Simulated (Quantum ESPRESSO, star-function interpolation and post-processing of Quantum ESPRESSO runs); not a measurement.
# Band filling, carrier mass and thermopower of heavily doped n-type zincblende ZnSe at 600 K

I want to know how far the Fermi level climbs into the conduction band of zincblende ZnSe at 10²⁰ electrons per cm³. The climb moves the absorption edge of a transparent conducting layer, the mass at the Fermi level sets its infrared plasma response, and the thermopower is a quick test of both. A full-band calculation exists, and this estimate is to tell me whether its numbers make sense. The density is a demanding one for ZnSe, where compensating defects oppose heavy doping, so I treat it as a chosen condition.

| quantity | symbol | value | unit | origin |
| --- | --- | --- | --- | --- |
| temperature | T | 600 | K | chosen condition |
| electron density | n | 1.00×10²⁰ | cm⁻³ | chosen condition |
| band mass of the conduction valley at the Γ point (isotropic) | m^* | 0.0914 | m₀ | computed [1] |
| number of equivalent valleys | g | 1 | – | computed [1] |
| non-parabolicity α of E(1 + αE) = ħ²k²/2m, from the computed band at two small steps from the extremum, mean over the light directions | α | 0.83 | 1/eV | computed [1] |

[1] Computed: Quantum ESPRESSO 7.5, DFT PBEsol, scalar-relativistic, plane waves, GBRV ultrasoft pseudopotentials.

Constants: k_B = 8.6173×10⁻⁵ eV/K; ħ^2/2m_0 = 3.81 eV Å².

## Filling the valley

I use one spherical valley at Γ, so the density-of-states mass m_d is simply m\* = 0.0914 m₀. Counting two spins per state gives the radius of the filled sphere. With 1 cm⁻³ = 10⁻²⁴ Å⁻³:

k_F = (3π²n/g)^(1/3) = (3π² × 1.00×10²⁰ × 10⁻²⁴ / 1)^(1/3) = 0.1436 Å⁻¹

A parabolic band would then be filled to

E₀ = (ħ²/2m₀) k_F² / (m_d/m₀) = 3.81 × 0.1436² / 0.0914 = 0.8596 eV

This is too high to trust a parabola. The simplest repair is two bands a gap E_g apart, coupled by a term Pk. Leaving out the free-electron term and all other bands, and counting E from the conduction edge, I have

E(E + E_g) = P²k²

Division by E_g gives Kane's form,

E(1 + αE) = ħ²k²/2m\*, with α = 1/E_g and m\* ∝ E_g

For the numbers I take α from the computed band itself. It was fitted within a few hundredths of an Å⁻¹ of Γ, so using it at k_F is an extrapolation. Solving for E:

E_F = [√(1 + 4αE₀) − 1] / 2α = [√(1 + 4 × 0.83 × 0.8596) − 1] / (2 × 0.83) = 0.5802 eV

For α → 0 this returns E₀, as it must.

## Warming to 600 K

The thermal energy is

k_BT = 8.6173×10⁻⁵ × 600 = 0.05170 eV

It is about a tenth of E_F, so I keep only the first Sommerfeld term. At fixed density, a density of states g(E) that rises with energy pushes μ down by (π²/6)(k_BT)² g′/g. For the parabola g′/g = 1/2E₀, and

μ_par = 0.8596 − (π²/12) × 0.05170² / 0.8596 = 0.8570 eV

In Kane's band g(E) ∝ √[E(1 + αE)] (1 + 2αE). The factor 1 + 2αE_F recurs below:

1 + 2αE_F = 1 + 2 × 0.83 × 0.5802 = 1.9631

g′/g = 1.9631/(2 × 0.8596) + 2 × 0.83/1.9631 = 1.987 eV⁻¹

μ_K = 0.5802 − (π²/6) × 0.05170² × 1.987 = 0.5715 eV

## Mass and thermopower

The mass that carries current is ħk/v at the Fermi level:

m_c = m\*(1 + 2αE_F) = 0.0914 × 1.9631 = 0.179 m₀

For the thermopower I use Mott's formula, S = (π²/3)(k_B²T/q) d ln σ/dE, with q = −e. I hold the relaxation time τ constant because the full calculation does so too. Then σ(E) ∝ k³/m(E). With k_B/e = 86.173 μV/K, the parabola gives

S_par = −(π²/2) × 86.173 μV/K × 0.05170/0.8596 = −25.6 μV/K

In Kane's band the logarithmic slope of σ is

1.5 × 1.9631/0.8596 − 2 × 0.83/1.9631 = 3.426 − 0.8456 = 2.580 eV⁻¹

S_K = −(π²/3) × 86.173 μV/K × 0.05170 × 2.580 = −37.8 μV/K

## Against the full bands

The reference is a Boltzmann calculation on interpolated PBEsol bands, at the same density and temperature. It shares my functional, so it tests the shape I gave the band.

| quantity | model | reference value | unit | model less reference |
| --- | --- | --- | --- | --- |
| chemical potential from the band edge, parabolic | 0.8570 | 0.5495 (a) | eV | +0.307 (+56 %) |
| chemical potential from the band edge, Kane | 0.5715 | 0.5495 (a) | eV | +0.022 (+4.0 %) |
| conductivity mass ne²τ/σ | 0.179 | 0.197 (a) | m₀ | −0.018 (−9.1 %) |
| thermopower, Kane | −37.8 | −38.2 (a) | μV/K | +0.40 (+1.0 %) |
| thermopower, parabolic | −25.6 | −38.2 (a) | μV/K | +12.6 (+33 %) |

(a) Full calculation: star-function interpolation and post-processing of Quantum ESPRESSO runs, DFT PBEsol, scalar-relativistic, plane waves, GBRV ultrasoft pseudopotentials.

The parabola fails: it puts the level 0.307 eV too high and loses a third of the thermopower, because the computed band flattens away from Γ.

Kane's form is still 0.022 eV too high, and its mass is 9.1 % too small. Both signs point to a band that flattens somewhat faster than the edge value of α predicts. From the solution above, dE_F/dα = −E_F²/(1 + 2αE_F), about −0.17 eV². An α larger by some 15 % would therefore close the gap in μ, and it would also raise m_c by about 6 %. That argues for the extrapolation of α as the main cause.

The reference has a weak spot of its own. Its bands were computed on an 18 × 18 × 18 mesh. With a reciprocal lattice vector of roughly 2 Å⁻¹, usual for zincblende semiconductors, the mesh step is about 0.1 Å⁻¹, not much less than k_F. Interpolation to 108 × 108 × 108 points adds no newly computed band energies inside the Fermi sphere. I would not rely on the last few per cent of the reference mass, which depends on the slope of the interpolated band.

The thermopower agrees to 1.0 %, which is better than the model deserves. At fixed k_F the first term of the slope, 3.426 eV⁻¹, is proportional to m_c. If the reference mass is right, this term is about a tenth too small, or roughly 0.3 eV⁻¹. Within Mott's formula the subtracted term, which measures how fast the mass grows with energy, must then be too small by nearly the same number of eV⁻¹, a much larger fraction of its value, and the two errors cancel.

## What I would believe of a real sample

Within these PBEsol bands the Fermi level lies 0.55 to 0.57 eV above the band edge, with a carrier mass of 0.18 to 0.20 m₀ and a thermopower near −38 μV/K.

The thermopower is the least transferable of the three. If τ ∝ E^r, the slope of ln σ gains r/E_F. Even r = ½ adds about 0.9 eV⁻¹ to 2.580 eV⁻¹, making S a third larger in magnitude. Charged donors scatter fast electrons less, so I expect a shift in that direction.

The filling is also not the whole shift of the optical edge. The dispersion of the valence band at k_F adds to it, and the many-body narrowing of the gap takes some away. Band tails and inactive dopants are left out as well.

## Next calculation

I would next compute the bands with a hybrid functional or a quasiparticle method, on a mesh refined around Γ. PBEsol makes the gap too small, and the mass at a direct gap shrinks with it.

- **Fermi level: down.** In the two-band form, d ln E_F/d ln E_g = −1/(1 + 2αE_F), about −½ here. A gap and mass larger by half, taken only as an example, would lower E_F by about a fifth.
- **Carrier mass: up.** Since m_c² = m\*²(1 + 4αE₀) and E₀ ∝ 1/m\*, the part containing α scales as αm\*, which the two-band form keeps constant. The part m\*² grows.
- **Thermopower: larger in magnitude.** The first term of the slope rises with m_c, and the subtracted term shrinks as α becomes smaller.

Measured cost of this study's runs, whether or not they are used above (Quantum ESPRESSO's pw.x, PBEsol, ZnSe, 2 atoms, cutoff 45 Ry), all on 4 MPI ranks of Arm Neoverse V1, shared host:

| run | k-mesh | dense mesh | wall time |
| --- | --- | --- | --- |
| cell relaxation | 8×8×8 | – | 31 s |
| SCF | 8×8×8 | – | 7.9 s |
| states at fixed density | 18×18×18 | 18×18×18 | 31 s |
| bands at fixed density | – | – | 16 s |

Each time is that of one step. Some steps read the files of earlier runs, which need not all be listed here.
